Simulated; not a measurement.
# The 2H-WTe2 monolayer under a gate

Aim: charge, voltage and capacitance of the 2H-WTe2 monolayer in a field-effect set-up.

Method: plane-wave DFT, PBE-D3(BJ), built-in PAW, in the first sound run; inputs show where later runs differ.

### 1. The structure

The cell holds 3 atoms: 2 Te and 1 W. Cell: a = 3.550 Å, b = 3.550 Å, c = 38.984 Å, α = 90.0°, β = 90.0°, γ = 120.0°. Vacuum lies along c.

### 2. Relaxing the slab

The starting cell is a guess, so the in-plane lattice and the atoms are relaxed first, with the slab cut off from its images along the normal.

The input, input.yaml:

```yaml
crystal:
  lattice:
    - [3.55, 0.0, 0.0]
    - [-1.775, 3.0743901834, 0.0]
    - [0.0, 0.0, 38.9836318417]
  atoms:
    - { symbol: Te, position: [0.3333333333, 0.6666666667, 0.4489063531] }
    - { symbol: W, position: [0.0, 0.0, 0.5] }
    - { symbol: Te, position: [0.3333333333, 0.6666666667, 0.5510936469] }
  periodic: [true, true, false]
kpoints:
  mp_grid: { grid: [12, 12, 1] }
hamiltonian:
  xc: pbe
  dispersion: d3bj
scf:
  occupations: { method: fermi_dirac, width: 0.05 }
  convergence: { dr2_threshold: 1.0e-09 }
relax:
  f_tol: 0.004
  max_steps: 90
  cell: {}
output:
  write_potential: true
  write_density: true
  volumetric_format: npy
```

Launch:

```console
dft run input.yaml --threads 4 --pin off --max-ram 16384MiB --backend cpu --events-out ev --progress --plain --runs-dir out
```

Numbers of over 12 decimals in the logs are rounded to 6 here.

What it wrote:

```text
Warning: relax.cell: scf.convergence.dr2_threshold = 1e-9 eV is looser than the 1.53419757502e-10 eV advised for a relaxation that steers and ends on the stress (1e-10 eV for each atom of the cell: 3, times the square of relax.cell.stress_2d_tol = 0.05 N/m over 14.0 Å (the atoms' height at the walk's start and 5 Å past either face), 3.576e-2 GPa, over a crystal's default 0.05). What an SCF threshold leaves in a stress goes as its square root, and in the free energy as the threshold itself, and one threshold admits the most on a small cell: [figures from the program's tests cut] Set scf.convergence.dr2_threshold to 1.53419757502e-10 eV or tighter. [rest of the remark cut]
Engine: dft, aarch64-unknown-linux-gnu
Pseudopotentials: kind: paw
Pseudopotential: Te, paw, valence charge 16, recommended cutoff 420 eV (normal), Te.paw
Pseudopotential: W, paw, valence charge 14, recommended cutoff 420 eV (normal), W.paw
Functional definition: PBE
  parameter kappa = 0.804
  parameter beta = 0.066725
  exchange = pbe_x(kappa = kappa, mu = beta*pi^2/3)
  correlation = pbe_c(beta = beta)
Crystal: 3 atoms, lattice volume = 425.471 Å³
Basis set: ecut = 420 eV, 8213 PW (Γ), exchange–correlation on 48×48×540 points (8 copies of the dense FFT grid, shifted against one another)
Bands: 28, of which v1, the nominal top of the filled ones, is band 23 counted from 1 (22 counted from 0)
Symmetry: 12 space group operations
Space group: P-6m2 (ITA 187), of the structure as read, at distance tolerance 7.5e-5 Å
k-points: 19 of 144 (time reversal used)
Non-local potential: Te, projectors of the file, l = 0: 2, l = 1: 2, l = 2: 2, l = 3: 2
Non-local potential: W, projectors of the file, l = 0: 3, l = 1: 2, l = 2: 2, l = 3: 1
PAW form: soft (Blöchl's): semilocal exchange-correlation on the pseudo side does not see the compensation charge
PAW one-centre angular grid: Te, 590 points (default); XC on 64 Gauss nodes
PAW one-centre angular grid: W, 590 points (default); XC on 64 Gauss nodes
Initial density: superposition of atomic densities (neutral atoms: chi_scale 0, normalization atom), corrected by the library's trained network
Initial wavefunctions: pseudopotential atomic-orbital guess
Functional: x = pbe(κ = 0.804, μ = 0.219515), c = pbe(β = 0.066725)
SCF iter   1: F=—  HF=-24345.652288 eV  |F-HF|=—  |Δ(HF+E_count)|=         —  Δρ=1.99e-3  dr2=1.56e-2  ethr=1.77e-3  ⟨swp⟩=15.0  Hψ=3917  notcnv=0
preconditioner: auto → Resta (q_TF=auto, 1.883 Å⁻¹)  ε∞=2.2  [insulator: Δε(μ)=0.926 eV  Ē_g=6.973 eV  σ=0.050 eV  W_gap=1.00  n_scr=22 (ndim 8)  ℏωp=7.6 eV  f_vac=0.787  D(μ)=0.00/eV (n_scr^D=0)  ε∞_Penn≈2.2  vacuum switching on, ρ_ref=3.5e-3 e/Å³]
SCF iter   2: F=—  HF=-24345.655042 eV  |F-HF|=—  |Δ(HF+E_count)|=   2.75e-3  Δρ=1.05e-3  dr2=5.04e-3  ethr=3.40e-5  ⟨swp⟩=3.4  Hψ=1315  notcnv=0  defer=2
SCF iter   3: F=—  HF=-24345.658248 eV  |F-HF|=—  |Δ(HF+E_count)|=   3.21e-3  Δρ=9.54e-4  dr2=1.56e-2  ethr=1.10e-5  ⟨swp⟩=3.1  Hψ=914  notcnv=0  defer=2  recentre
SCF iter   4: F=—  HF=-24345.657045 eV  |F-HF|=—  |Δ(HF+E_count)|=   1.20e-3  Δρ=2.14e-4  dr2=2.60e-4  ethr=1.10e-5  ⟨swp⟩=2.8  Hψ=811  notcnv=0  defer=2
SCF iter   5: F=—  HF=-24345.657108 eV  |F-HF|=—  |Δ(HF+E_count)|=   6.33e-5  Δρ=4.91e-5  dr2=1.44e-5  ethr=5.66e-7  ⟨swp⟩=3.2  Hψ=922  notcnv=0  defer=2
SCF iter   6: F=—  HF=-24345.657100 eV  |F-HF|=—  |Δ(HF+E_count)|=   7.91e-6  Δρ=1.44e-5  dr2=2.93e-6  ethr=3.13e-8  ⟨swp⟩=3.5  Hψ=1115  notcnv=0  defer=2
SCF iter   7: F=—  HF=-24345.657123 eV  |F-HF|=—  |Δ(HF+E_count)|=   2.29e-5  Δρ=4.27e-6  dr2=2.46e-7  ethr=6.36e-9  ⟨swp⟩=2.2  Hψ=685  notcnv=0  defer=2
SCF iter   8: F=-24345.657123 eV  HF=-24345.657123 eV  |F-HF|=2.12e-9  |Δ(HF+E_count)|=   3.51e-8  Δρ=4.30e-7  dr2=6.12e-10  ethr=2.17e-12  ⟨swp⟩=13.3  Hψ=5178  notcnv=0
SCF 1 converged in 8 iterations: F = -24345.657123 eV  dr2 = 6.12e-10
  greatest PAW one-centre occupation: 1.000 electrons in one spin orbital (limit 2), on the W atom at site 1 (counted from 0), in its partial waves of l = 0
relax step   1: F+E_penalty+E_count = -24345.65712298 eV  Δ(F+E_penalty+E_count) = +0.000e0 eV  max|allowed force component| = 2.089e0 eV/Å  Δτ_max = 0.0000 Å  P = -5.402 N/m  Ω = 425.471 Å³  fix = [c, alpha, beta]  reactions: c -0.000 N/m  (8 SCF iters, accepted)
Crystal: 3 atoms, lattice volume = 420.951 Å³
Basis set: ecut = 420 eV, 8129 PW (Γ), exchange–correlation on 48×48×540 points (8 copies of the dense FFT grid, shifted against one another)
Initial density: handed on by an earlier stage of this run
Initial wavefunctions: those handed on with the density
iter 1 solved again at ethr=7.47e-4 eV; its pass at ethr=3.10e-3 eV (dr2=3.44e-1 eV) is discarded
SCF iter   1: F=—  HF=-24346.130468 eV  |F-HF|=—  |Δ(HF+E_count)|=         —  Δρ=6.44e-3  dr2=3.48e-1  ethr=7.47e-4  ⟨swp⟩=2.0  Hψ=4071  notcnv=0
preconditioner: auto → Resta (q_TF=auto, 1.886 Å⁻¹)  ε∞=2.0  [insulator: Δε(μ)=0.999 eV  Ē_g=7.529 eV  σ=0.050 eV  W_gap=1.00  n_scr=22 (ndim 8)  ℏωp=7.7 eV  f_vac=0.798  D(μ)=0.00/eV (n_scr^D=0)  ε∞_Penn≈2.0  vacuum switching on, ρ_ref=4.1e-3 e/Å³]
SCF iter   2: F=—  HF=-24346.143883 eV  |F-HF|=—  |Δ(HF+E_count)|=   1.34e-2  Δρ=5.48e-3  dr2=5.16e-1  ethr=7.47e-4  ⟨swp⟩=4.1  Hψ=958  notcnv=0
SCF iter   3: F=—  HF=-24346.080475 eV  |F-HF|=—  |Δ(HF+E_count)|=   6.34e-2  Δρ=2.13e-3  dr2=1.69e-2  ethr=7.47e-4  ⟨swp⟩=3.9  Hψ=1077  notcnv=0  defer=3
SCF iter   4: F=—  HF=-24346.076511 eV  |F-HF|=—  |Δ(HF+E_count)|=   3.96e-3  Δρ=4.73e-4  dr2=5.93e-4  ethr=3.67e-5  ⟨swp⟩=3.3  Hψ=931  notcnv=0  defer=3
SCF iter   5: F=—  HF=-24346.076489 eV  |F-HF|=—  |Δ(HF+E_count)|=   2.16e-5  Δρ=1.01e-4  dr2=5.90e-5  ethr=1.29e-6  ⟨swp⟩=3.8  Hψ=1162  notcnv=0  defer=3
SCF iter   6: F=—  HF=-24346.076507 eV  |F-HF|=—  |Δ(HF+E_count)|=   1.81e-5  Δρ=2.16e-5  dr2=2.92e-6  ethr=1.28e-7  ⟨swp⟩=3.1  Hψ=807  notcnv=0  defer=3
SCF iter   7: F=—  HF=-24346.076525 eV  |F-HF|=—  |Δ(HF+E_count)|=   1.72e-5  Δρ=3.38e-6  dr2=8.36e-8  ethr=6.34e-9  ⟨swp⟩=3.3  Hψ=999  notcnv=0  defer=3
SCF iter   8: F=—  HF=-24346.076525 eV  |F-HF|=—  |Δ(HF+E_count)|=   6.10e-8  Δρ=8.23e-7  dr2=4.08e-9  ethr=1.82e-10  ⟨swp⟩=3.2  Hψ=1146  notcnv=0  defer=3
SCF iter   9: F=-24346.076525 eV  HF=-24346.076525 eV  |F-HF|=1.36e-9  |Δ(HF+E_count)|=   9.78e-9  Δρ=1.88e-7  dr2=2.30e-10  ethr=2.17e-12  ⟨swp⟩=13.0  Hψ=4254  notcnv=0
SCF 2 converged in 9 iterations: F = -24346.076525 eV  dr2 = 2.30e-10
  greatest PAW one-centre occupation: 0.999 electrons in one spin orbital (limit 2), on the W atom at site 1 (counted from 0), in its partial waves of l = 0
relax step   2: F+E_penalty+E_count = -24346.07652459 eV  Δ(F+E_penalty+E_count) = -4.194e-1 eV  max|allowed force component| = 2.921e-1 eV/Å  Δτ_max = 0.1959 Å  P = -0.044 N/m  Ω = 420.951 Å³  energy of the carried Pulay correction = +1.614e-4 eV  fix = [c, alpha, beta]  reactions: c -0.000 N/m  (9 SCF iters, accepted)
Crystal: 3 atoms, lattice volume = 416.160 Å³
Basis set: ecut = 420 eV, 8081 PW (Γ), exchange–correlation on 48×48×540 points (8 copies of the dense FFT grid, shifted against one another)
iter 1 solved again at ethr=6.91e-6 eV; its pass at ethr=3.10e-3 eV (dr2=3.18e-3 eV) is discarded
SCF iter   1: F=—  HF=-24346.085399 eV  |F-HF|=—  |Δ(HF+E_count)|=         —  Δρ=8.58e-4  dr2=3.14e-3  ethr=6.91e-6  ⟨swp⟩=3.1  Hψ=4006  notcnv=0
preconditioner: auto → Resta (q_TF=auto, 1.890 Å⁻¹)  ε∞=2.0  [insulator: Δε(μ)=1.214 eV  Ē_g=7.571 eV  σ=0.050 eV  W_gap=1.00  n_scr=22 (ndim 8)  ℏωp=7.7 eV  f_vac=0.794  D(μ)=0.00/eV (n_scr^D=0)  ε∞_Penn≈2.0  vacuum switching on, ρ_ref=4.2e-3 e/Å³]
SCF iter   2: F=—  HF=-24346.084747 eV  |F-HF|=—  |Δ(HF+E_count)|=   6.53e-4  Δρ=3.99e-4  dr2=9.08e-4  ethr=6.83e-6  ⟨swp⟩=3.4  Hψ=1003  notcnv=0
SCF iter   3: F=—  HF=-24346.084821 eV  |F-HF|=—  |Δ(HF+E_count)|=   7.48e-5  Δρ=3.57e-4  dr2=1.59e-3  ethr=1.97e-6  ⟨swp⟩=3.1  Hψ=926  notcnv=0
SCF iter   4: F=—  HF=-24346.084638 eV  |F-HF|=—  |Δ(HF+E_count)|=   1.84e-4  Δρ=1.09e-4  dr2=3.15e-5  ethr=1.97e-6  ⟨swp⟩=2.7  Hψ=729  notcnv=0
SCF iter   5: F=—  HF=-24346.084643 eV  |F-HF|=—  |Δ(HF+E_count)|=   5.04e-6  Δρ=2.03e-5  dr2=2.56e-6  ethr=6.86e-8  ⟨swp⟩=3.7  Hψ=1015  notcnv=0
SCF iter   6: F=—  HF=-24346.084660 eV  |F-HF|=—  |Δ(HF+E_count)|=   1.71e-5  Δρ=4.00e-6  dr2=2.32e-7  ethr=5.57e-9  ⟨swp⟩=3.2  Hψ=915  notcnv=0
SCF iter   7: F=—  HF=-24346.084660 eV  |F-HF|=—  |Δ(HF+E_count)|=   2.17e-8  Δρ=1.31e-6  dr2=1.95e-8  ethr=5.05e-10  ⟨swp⟩=3.1  Hψ=878  notcnv=0
SCF iter   8: F=-24346.084660 eV  HF=-24346.084660 eV  |F-HF|=1.10e-9  |Δ(HF+E_count)|=   9.99e-9  Δρ=1.49e-7  dr2=1.28e-10  ethr=2.17e-12  ⟨swp⟩=12.5  Hψ=4969  notcnv=0
SCF 3 converged in 8 iterations: F = -24346.084660 eV  dr2 = 1.28e-10
relax step   3: F+E_penalty+E_count = -24346.08466000 eV  Δ(F+E_penalty+E_count) = -8.135e-3 eV  max|allowed force component| = 7.355e-2 eV/Å  Δτ_max = 0.0327 Å  P = -0.197 N/m  Ω = 416.160 Å³  energy of the carried Pulay correction = +3.344e-4 eV  fix = [c, alpha, beta]  reactions: c -0.000 N/m  (8 SCF iters, accepted)
[...]
relax step   4: F+E_penalty+E_count = -24346.08505429 eV  Δ(F+E_penalty+E_count) = -3.943e-4 eV  max|allowed force component| = 2.308e-3 eV/Å  Δτ_max = 0.0044 Å  P = -0.007 N/m  Ω = 415.865 Å³  energy of the carried Pulay correction = +3.451e-4 eV  fix = [c, alpha, beta]  reactions: c -0.000 N/m  (7 SCF iters, accepted)
Initial wavefunctions: pseudopotential atomic-orbital guess (no wavefunctions were taken with the density)
iter 1 solved again at ethr=3.57e-8 eV; its pass at ethr=3.10e-3 eV (dr2=1.64e-5 eV) is discarded
SCF iter   1: F=—  HF=-24346.084650 eV  |F-HF|=—  |Δ(HF+E_count)|=         —  Δρ=1.48e-5  dr2=1.27e-7  ethr=3.57e-8  ⟨swp⟩=7.7  Hψ=6655  notcnv=0
preconditioner: auto → Resta (q_TF=auto, 1.890 Å⁻¹)  ε∞=2.0  [insulator: Δε(μ)=1.199 eV  Ē_g=7.578 eV  σ=0.050 eV  W_gap=1.00  n_scr=22 (ndim 8)  ℏωp=7.7 eV  f_vac=0.795  D(μ)=0.00/eV (n_scr^D=0)  ε∞_Penn≈2.0  vacuum switching on, ρ_ref=4.2e-3 e/Å³]
SCF iter   2: F=—  HF=-24346.084677 eV  |F-HF|=—  |Δ(HF+E_count)|=   2.74e-5  Δρ=7.42e-6  dr2=3.53e-8  ethr=2.76e-10  ⟨swp⟩=3.9  Hψ=1359  notcnv=0
SCF iter   3: F=—  HF=-24346.084677 eV  |F-HF|=—  |Δ(HF+E_count)|=   4.49e-8  Δρ=2.23e-6  dr2=6.01e-8  ethr=7.67e-11  ⟨swp⟩=2.9  Hψ=1126  notcnv=0
SCF iter   4: F=—  HF=-24346.084677 eV  |F-HF|=—  |Δ(HF+E_count)|=   6.58e-9  Δρ=1.01e-6  dr2=4.28e-9  ethr=7.67e-11  ⟨swp⟩=3.1  Hψ=809  notcnv=0
SCF iter   5: F=-24346.084677 eV  HF=-24346.084677 eV  |F-HF|=3.09e-10  |Δ(HF+E_count)|=  4.00e-10  Δρ=2.37e-7  dr2=8.05e-11  ethr=2.17e-12  ⟨swp⟩=15.9  Hψ=5006  notcnv=0
SCF 5 converged in 5 iterations: F = -24346.084677 eV  dr2 = 8.05e-11
relax step   5: F+E_penalty+E_count = -24346.08467731 eV  Δ(F+E_penalty+E_count) = +3.770e-4 eV  max|allowed force component| = 2.249e-3 eV/Å  Δτ_max = 0.0000 Å  P = -0.005 N/m  Ω = 415.865 Å³  fix = [c, alpha, beta]  reactions: c -0.000 N/m  stress off target by 5.19e-3 N/m on what of the cell is left free  SCF on the basis re-selected at this cell (its energy is not comparable with the rows above)  (5 SCF iters)
basis re-selected at this cell: Δ(F+E_penalty+E_count) = +3.770e-4 eV, ΔP = +0.002 N/m vs the last step (what re-selecting the basis moved, of the pressure what is left beyond the Pulay correction that the steps carried, after the strain that the cell walked since its last selection, with what the two solves' SCF thresholds leave and, on support functions, any second-order correction that the steps lacked; it is no m [...]
SCF converged after 5 iterations
Free energy (F): -24346.084677 eV
Harris-Foulkes:  -24346.084677 eV  (|F-HF|=3.09e-10)
Internal energy: -24346.084677 eV  (E = F + TS)
E sigma→0 (E₀):  -24346.084677 eV
Entropy (-TS):   -0.000000 eV (-0.000 meV/atom)
Fermi energy:    -4.053352 eV
--- Per-component energies (eV) ---
  E_band       = -1404.848355
  E_kinetic    = 813.198597
  E_local      = -144734.201683  (includes V_loc(G=0)·N_el)
  E_nonlocal   = -618.296997
  E_hartree    = 72234.461469
  E_xc         = -515.790715
  E_vxc        = -447.528716  (∫ρ·V_xc dr)
  E_paw        = -17888.508808  (= ΣΔE_a)
  E_vpaw       = -886.941461  (= ΣTr[D̂ρ^β])
  E_aug_tail   = -0.000401  (compensation charges beyond the density's cutoff)
  E_ewald      = 66364.219574
  E_disp       = -1.165713  (pairwise vdW)
  E_smearing   = -0.000000  (= −TS)
  E_closure    = 0.000000  (closes the sum)
  Σ components = -24346.084677   (vs F -24346.084677, Δ=0.00e0)
--- Forces (eV/Å), atoms counted from 1 ---
  atom   1  Te     0.00000000    -0.00000000     0.00224903
  atom   2  W     -0.00000000     0.00000000    -0.00000000
  atom   3  Te    -0.00000000    -0.00000000    -0.00224903
  max |Σ_I F_I| component: 1.62e-17 eV/Å
--- 2D stress c σ (N/m, compression-positive) ---
       -0.005195      -0.000000       0.000000
        0.000000      -0.005195       0.000000
        0.000000       0.000000      -0.000000
  P = ½ c Tr σ = -0.0052 N/m
--- Band table (eV; the first three rows and the last of 19) ---
  k-point 0: bands = [... 19 lower, -6.4019, -5.4814, -5.4814, -5.2790, -1.4602, -1.4602, -1.1955, -1.1955, ... 1 higher]
  k-point 1: bands = [... 19 lower, -6.3152, -5.6317, -5.4980, -5.2795, -1.8312, -1.8164, -1.4050, -1.3446, ... 1 higher]
  k-point 2: bands = [... 19 lower, -6.0723, -5.9932, -5.7117, -5.3502, -2.6592, -2.2675, -1.8737, -1.0948, ... 1 higher]
  k-point 18: bands = [... 19 lower, -7.9349, -7.8502, -6.6064, -4.6433, -3.4445, -2.6370, -1.7209, -0.4586, ... 1 higher]
  the weakly bound empty levels are not read free of the cell's end (no_gap_told)
--- Relaxed structure (4 steps of the walk, 4 accepted, 1 SCFs on fresh bases) ---
  F+E_penalty+E_count = -24346.08467731 eV   max|allowed force component| = 2.249e-3 eV/Å   (the final SCF, on the basis selected at the relaxed cell)
  cell:  # Å, volume = 415.8653 Å³
    - [3.509699, 0, 0]
    - [-1.754850, 3.039489, 0]
    - [0, 0, 38.9836318417]
  atoms:
    - { symbol: Te, position: [0.333333, 0.666667, 0.453208] }
    - { symbol: W, position: [0, -2.878355989888598e-17, 0.5] }
    - { symbol: Te, position: [0.333333, 0.666667, 0.546792] }
```

It took 47 s on 4 threads of Arm Neoverse N1, shared host; peak memory 0.76 GiB.

Step by step:

```csv
step,energy less that of the first step (eV),largest force component (eV/Å),volume (Å³)
1,0.0000,2.0895,425.47
2,-0.4194,0.2921,420.95
3,-0.4275,0.0735,416.16
4,-0.4279,0.0023,415.87
5*,-0.4276,0.0022,415.87
```

Relaxation steps marked * repeat the geometry before them on a plane-wave basis chosen anew for their cell, so energy and pressure can jump there.

Forces are held to the 12 operations that the run works with; a distortion that breaks them can't arise in this run.

```csv
cell as run,before,after,change
a (Å),3.550,3.510,-1.1 %
b (Å),3.550,3.510,-1.1 %
```

The atoms that moved most (Å, along periodic axes as changes of fractional coordinates times the final cell, across vacuum about the mean position):

```csv
atom,dx,dy,dz,length
Te3,0.000,0.000,-0.168,0.168
Te1,0.000,0.000,0.168,0.168
```

Final coordinates:

```xyz
3
Lattice="3.5097 0.0000 0.0000 -1.7548 3.0395 0.0000 0.0000 0.0000 38.9836" Properties=species:S:1:pos:R:3
Te    0.0000    2.0263   17.6677
W     0.0000    0.0000   19.4918
Te    0.0000    2.0263   21.3159
```

The lattice constant a goes from 3.550 to 3.510 Å.

(Part 1 of 3 ends here.)

[Logs are printed without paths, hosts, clocks, repeated set-up lines and the standing remarks that a program may print on its own settings, such as how far it seeks lower states.]

[Hosts, paths, dates, database ids (printed as entryN), source tags and the programs' standing remarks are cut or masked in the printed files.]

[Maps of the electrostatic potential energy from the program leave out the sawtooth potential of an applied field or a dipole correction, so their vacuum need not be flat; planar profiles and work functions include it.]
